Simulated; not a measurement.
# Calculated records

## How much does Sn in Ru(0001), 2x2 scatter?

The cell holds 64 atoms: 63 Ru and 1 Sn. Cell: a = 5.412 Å, b = 5.412 Å, c = 34.255 Å, α = 90.0°, β = 90.0°, γ = 120.0°. It derives from Ru. Regions: lead, 40 atoms (40 Ru); scattering region, 24 atoms (23 Ru and 1 Sn). The structure is stacked along c, and the current runs across the ab planes.

| Quantity | Value |
| --- | --- |
| method | plane-wave DFT, PBE, PAW files; relaxation with the lead's layers held; PAW set soft_1 (and 2 further levels or steps) |
| program | unnamed code |
| settings of one run | cutoff 420 eV, 5×5×1 k-mesh, Fermi-Dirac occupations, smearing width 0.1 eV, face Ru(0001), defect Sn, site substitutional, lateral cell 2x2, PAW set soft 1 |
| cost | 3 runs, 23 min in all on 4 threads of Arm Neoverse V1, shared host (the runs of this entry) |
| notes | The program’s warnings: symmetry narrowed by constraints. |
| share of channels that pass, rigid | 0.556 |
| area resistance, rigid | 0.447 fΩ m² |
| resistivity per at.% from the area resistance, times 3/4, rigid | 6.26 µΩ cm |
| share of channels that pass, relaxed | 0.548 |
| area resistance, relaxed | 0.494 fΩ m² |
| resistivity per at.% from the area resistance, times 3/4, relaxed | 6.92 µΩ cm |

The plane of defects adds 0.49 fΩ m². Scaled to one atomic per cent that is 9.2 µΩ cm as it stands and 6.9 with the factor 3/4 for isotropic scattering on a spherical Fermi surface; with the reflection in place of the resistance taken as linear in the density it would be 3.8. These are rough estimates of the dilute value, not bounds. One Sn in each 2x2 cell reflects 45 % of the lead's channels.

[Hosts, paths, dates, database ids (printed as entryN), source tags and the programs' standing remarks are cut or masked in the printed files.]
